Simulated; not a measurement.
# Current across vacuum gaps: Li(100) / 3.5 Å vacuum / Li(100) and others, part 2 of 2

Aim: how fast does the conductance fall with the vacuum gap, starting from Li(100) / 3.5 Å vacuum / Li(100)?

unnamed code; plane-wave DFT, PBEsol, PAW files; density and current solved under bias between two reservoirs (Landauer), atoms on ideal sites.

So far, I/V at the lowest positive bias, per cell (G₀): step 2 (the sweep at 3.5 Å) 0.675; step 3 (another cell, gap 4.5 A, plane to plane) 0.379.

## (4) The sweep at 5.5 Å, gap 5.5 A, plane to plane

The electrodes are moved to 5.5 Å; the physical settings stay.

The cell differs from the one that the last finished run ended in (c 64.130 → 65.130 Å).

File input.yaml:

```yaml
crystal:
  lattice:
    - [3.51, 0.0, 0.0]
    - [0.0, 3.51, 0.0]
    - [0.0, 0.0, 65.13]
  atoms:
    - { symbol: Li, position: [0.0, 0.0, 0.107477353] }
    - { symbol: Li, position: [0.5, 0.5, 0.1344234608] }
    - { symbol: Li, position: [0.0, 0.0, 0.1613695686] }
    - { symbol: Li, position: [0.5, 0.5, 0.1883156763] }
    - { symbol: Li, position: [0.0, 0.0, 0.2152617841] }
    - { symbol: Li, position: [0.5, 0.5, 0.2422078919] }
    - { symbol: Li, position: [0.0, 0.0, 0.2691539997] }
    - { symbol: Li, position: [0.5, 0.5, 0.2961001075] }
    - { symbol: Li, position: [0.0, 0.0, 0.3230462153] }
    - { symbol: Li, position: [0.5, 0.5, 0.349992323] }
    - { symbol: Li, position: [0.0, 0.0, 0.3769384308] }
    - { symbol: Li, position: [0.5, 0.5, 0.4038845386] }
    - { symbol: Li, position: [0.0, 0.0, 0.4308306464] }
    - { symbol: Li, position: [0.5, 0.5, 0.4577767542] }
    - { symbol: Li, position: [0.5, 0.5, 0.5422232458] }
    - { symbol: Li, position: [0.0, 0.0, 0.5691693536] }
    - { symbol: Li, position: [0.5, 0.5, 0.5961154614] }
    - { symbol: Li, position: [0.0, 0.0, 0.6230615692] }
    - { symbol: Li, position: [0.5, 0.5, 0.650007677] }
    - { symbol: Li, position: [0.0, 0.0, 0.6769537847] }
    - { symbol: Li, position: [0.5, 0.5, 0.7038998925] }
    - { symbol: Li, position: [0.0, 0.0, 0.7308460003] }
    - { symbol: Li, position: [0.5, 0.5, 0.7577921081] }
    - { symbol: Li, position: [0.0, 0.0, 0.7847382159] }
    - { symbol: Li, position: [0.5, 0.5, 0.8116843237] }
    - { symbol: Li, position: [0.0, 0.0, 0.8386304314] }
    - { symbol: Li, position: [0.5, 0.5, 0.8655765392] }
    - { symbol: Li, position: [0.0, 0.0, 0.892522647] }
kpoints:
  mp_grid: { grid: [6, 6, 1] }
hamiltonian:
  xc: pbesol
scf:
  occupations: { method: fermi_dirac, width: 0.1 }
  max_iter: 80
output:
  current_voltage:
    leads: [[6, 8], [20, 22]]
    bias: [0.25, 0.5, 1.0]
    kmesh: [12, 12]
    de: 0.036
    electrode_ends: [13, 14]
  write_potential: true
  write_density: true
  volumetric_format: npy
```

Launch:

```
$ dft run input.yaml --threads 8 --pin off --max-ram 14336MiB --backend cpu --events-out ev --progress --plain --runs-dir out
```

Numbers of over 12 decimals in the logs are rounded to 6 here.

Log:

```text
[...]
Crystal: 28 atoms, lattice volume = 802.408 Å³
Basis set: ecut = 420 eV, 15621 PW (Γ)
Bands: 70, of which v1, the nominal top of the filled ones, is band 42 counted from 1 (41 counted from 0)
Symmetry: 16 space group operations
[...]
k-points: 10 of 36
[...]
k-point 9: bands = [... 38 lower, 0.6717, 0.6717, 1.0327, 1.0327, 1.0369, 1.0369, 1.4959, 1.4959, ... 24 higher]
--- Current–voltage curve ---
[...]
electrodes : end at 29.82 and 35.31 Å
  density    : 124 bands, filled at a thermal energy of 1.000e-1 eV; current at 300 K
[...]
+1     1.2628e-5           1.2756e-5            1.2628e-5      8.3182e-10     +0.917           2.12e-2           21.2   5
  At 0 V the conductance is 1.2797e-5 S, 1.0387e14 S/m².
[key lines of the parts left out:]
SCF converged after 7 iterations
Free energy (F): -5682.729696 eV
Fermi energy:    -0.073800 eV
```

Run time: 98 s. Hardware: 8 threads of AMD EPYC 9R45, shared host; peak memory 4.7 GiB.

This step gave:

| Quantity | Value |
| --- | --- |
| free energy | -5682.7297 eV |
| energy at zero smearing | -5682.4991 eV |
| Fermi energy | -0.07380 eV |
| conductance at 0 V | 1.04e14 S/m² |
| conductance at 0 V per cell | 0.1652 G₀ |
| current at 0.25 V | 3.21e-6 A |
| voltage drop at 0.25 V | 0.2306 V |
| current at 0.5 V | 6.45e-6 A |
| voltage drop at 0.5 V | 0.4608 V |
| current at 1 V | 1.26e-5 A |
| voltage drop at 1 V | 0.9172 V |
| I/V at the lowest positive bias, per cell | 0.1655 G₀ |

Cell area 12.320 Å². Table of current through one cell, I by bias:

```csv
bias (V),"current through one cell, I (μA)"
0.000,0
0.250,3.21
0.500,6.45
1.000,12.6
```

I/V at 0.25 V is 0.1655 G0 per cell, against 0.3795 at 4.5 Å.

## (5) Gap of 6.5 Å, plane to plane

The electrodes are moved to 6.5 Å; the physical settings stay.

The cell differs from the one that the last finished run ended in (c 65.130 → 66.130 Å).

File input.yaml:

```yaml
crystal:
  lattice:
    - [3.51, 0.0, 0.0]
    - [0.0, 3.51, 0.0]
    - [0.0, 0.0, 66.13]
  atoms:
    - { symbol: Li, position: [0.0, 0.0, 0.1058521095] }
    - { symbol: Li, position: [0.5, 0.5, 0.1323907455] }
    - { symbol: Li, position: [0.0, 0.0, 0.1589293815] }
    - { symbol: Li, position: [0.5, 0.5, 0.1854680175] }
    - { symbol: Li, position: [0.0, 0.0, 0.2120066536] }
    - { symbol: Li, position: [0.5, 0.5, 0.2385452896] }
    - { symbol: Li, position: [0.0, 0.0, 0.2650839256] }
    - { symbol: Li, position: [0.5, 0.5, 0.2916225616] }
    - { symbol: Li, position: [0.0, 0.0, 0.3181611976] }
    - { symbol: Li, position: [0.5, 0.5, 0.3446998337] }
    - { symbol: Li, position: [0.0, 0.0, 0.3712384697] }
    - { symbol: Li, position: [0.5, 0.5, 0.3977771057] }
    - { symbol: Li, position: [0.0, 0.0, 0.4243157417] }
    - { symbol: Li, position: [0.5, 0.5, 0.4508543777] }
    - { symbol: Li, position: [0.5, 0.5, 0.5491456223] }
    - { symbol: Li, position: [0.0, 0.0, 0.5756842583] }
    - { symbol: Li, position: [0.5, 0.5, 0.6022228943] }
    - { symbol: Li, position: [0.0, 0.0, 0.6287615303] }
    - { symbol: Li, position: [0.5, 0.5, 0.6553001663] }
    - { symbol: Li, position: [0.0, 0.0, 0.6818388024] }
    - { symbol: Li, position: [0.5, 0.5, 0.7083774384] }
    - { symbol: Li, position: [0.0, 0.0, 0.7349160744] }
    - { symbol: Li, position: [0.5, 0.5, 0.7614547104] }
    - { symbol: Li, position: [0.0, 0.0, 0.7879933464] }
    - { symbol: Li, position: [0.5, 0.5, 0.8145319825] }
    - { symbol: Li, position: [0.0, 0.0, 0.8410706185] }
    - { symbol: Li, position: [0.5, 0.5, 0.8676092545] }
    - { symbol: Li, position: [0.0, 0.0, 0.8941478905] }
kpoints:
  mp_grid: { grid: [6, 6, 1] }
hamiltonian:
  xc: pbesol
scf:
  occupations: { method: fermi_dirac, width: 0.1 }
  max_iter: 80
output:
  current_voltage:
    leads: [[6, 8], [20, 22]]
    bias: [0.25, 0.5, 1.0]
    kmesh: [12, 12]
    de: 0.036
    electrode_ends: [13, 14]
  write_potential: true
  write_density: true
  volumetric_format: npy
```

Log:

```text
[...]
Crystal: 28 atoms, lattice volume = 814.728 Å³
Basis set: ecut = 420 eV, 15865 PW (Γ)
Bands: 70, of which v1, the nominal top of the filled ones, is band 42 counted from 1 (41 counted from 0)
Symmetry: 16 space group operations
[...]
k-points: 10 of 36
[...]
k-point 9: bands = [... 38 lower, 0.6315, 0.6315, 0.9946, 0.9946, 0.9958, 0.9958, 1.4583, 1.4583, ... 24 higher]
--- Current–voltage curve ---
[...]
electrodes : end at 29.81 and 36.32 Å
  density    : 125 bands, filled at a thermal energy of 1.000e-1 eV; current at 300 K
[...]
+0.5     1.8730e-6           1.8581e-6            1.8723e-6      1.3093e-10     +0.489           1.04e-2           21.1   3
[...]
At 0 V the conductance is 3.7023e-6 S, 3.0051e13 S/m².
[key lines of the parts left out:]
SCF converged after 6 iterations
Free energy (F): -5682.698449 eV
Fermi energy:    -0.112711 eV
```

It took 99 s on 8 threads; peak memory 4.8 GiB; 10 min of CPU time.

This step gave:

```
free energy                               : -5682.6984 eV
energy at zero smearing                   : -5682.4674 eV
Fermi energy                              : -0.1127 eV
conductance at 0 V                        : 3.01e13 S/m²
conductance at 0 V per cell               : 0.04778 G₀
current at 0.25 V                         : 9.28e-7 A
voltage drop at 0.25 V                    : 0.2444 V
current at 0.5 V                          : 1.87e-6 A
voltage drop at 0.5 V                     : 0.4888 V
current at 1 V                            : 3.76e-6 A
voltage drop at 1 V                       : 0.9756 V
I/V at the lowest positive bias, per cell : 0.04790 G₀
```

Cell area 12.320 Å². Current through one cell, I against bias:

```csv
bias (V),"current through one cell, I (μA)"
0.000,0
0.250,0.928
0.500,1.87
1.000,3.76
```

I/V at 0.25 V is 0.04790 G0 per cell, against 0.1655 at 5.5 Å.

By hand for the two widest gaps: β = ln(0.165/0.0479) / (6.5 − 5.5) Å = 1.24 Å⁻¹, and ħ²β²/8m = 0.9525 eV Å² × β² = 1.46 eV.

## (6) All levels side by side

Times are for 8 threads of AMD EPYC 9R45, shared host. The series side by side:

```csv
no.,"gap (A, plane to plane)","I/V at the lowest positive bias, per cell (G₀)",current at 0.25 V (A),current at 0.5 V (A),time,memory (GiB)
1,3.5,0.6746,1.31e-5,2.57e-5,95 s,4.8
2,4.5,0.3795,7.35e-6,1.46e-5,97 s,4.7
3,5.5,0.1655,3.21e-6,6.45e-6,98 s,4.7
4,6.5,0.04790,9.28e-7,1.87e-6,99 s,4.8
```

The runs together. Transmission per spin at 0 V, zone mean against energy, zero at the Fermi level:

```csv
energy (eV),3.5,4.5,5.5,6.5
-0.288,0.583,0.304,0.117,0.0294
-0.252,0.589,0.304,0.119,0.0305
-0.216,0.577,0.303,0.122,0.0320
-0.180,0.612,0.324,0.131,0.0347
-0.144,0.583,0.315,0.132,0.0361
-0.108,0.647,0.352,0.146,0.0399
-0.072,0.658,0.359,0.151,0.0422
-0.036,0.670,0.368,0.158,0.0448
0.000,0.674,0.373,0.163,0.0472
0.036,0.698,0.394,0.173,0.0507
0.072,0.669,0.389,0.176,0.0530
0.108,0.730,0.426,0.190,0.0574
0.144,0.735,0.427,0.195,0.0602
0.180,0.749,0.456,0.208,0.0644
0.216,0.731,0.452,0.213,0.0675
0.252,0.764,0.500,0.231,0.0729
0.288,0.765,0.516,0.244,0.0776
```

## (7) Results

```
I/V at 0.25 V, gap 3.5 Å                      : 0.6746 G0 per cell
I/V at 0.25 V, gap 4.5 Å                      : 0.3795 G0 per cell
I/V at 0.25 V, gap 5.5 Å                      : 0.1655 G0 per cell
I/V at 0.25 V, gap 6.5 Å                      : 0.04790 G0 per cell
decay constant β over all gaps                : 0.876 Å⁻¹
decay constant β between the two widest gaps  : 1.24 Å⁻¹
apparent barrier ħ²β²/8m from the widest gaps : 1.46 eV
```

Between the two widest gaps the current (at 0.25 V) falls by a factor of 3.5 per ångström (β = 1.2 Å⁻¹), an apparent barrier of 1.5 eV. The gaps are counted from plane to plane of nuclei. Over all gaps β is 0.88 Å⁻¹, lower, since the current saturates towards contact (0.67 G0 per cell at 3.5 Å). An apparent barrier under the work function is expected while the two surface potentials overlap. At 1 V the share of the bias that falls between the cuts in the two leads rises from 65 % at 3.5 Å to 97.6 % at 6.5 Å. On every other k-point the current at 4.5 Å differs by up to 1.4 % (at 0.5 V), a sign, though no proof, that the mesh serves.

[Logs are printed without paths, hosts, clocks, repeated set-up lines and the standing remarks that a program may print on its own settings, such as how far it seeks lower states.]

[Hosts, paths, dates, database ids (printed as entryN), source tags and the programs' standing remarks are cut or masked in the printed files.]
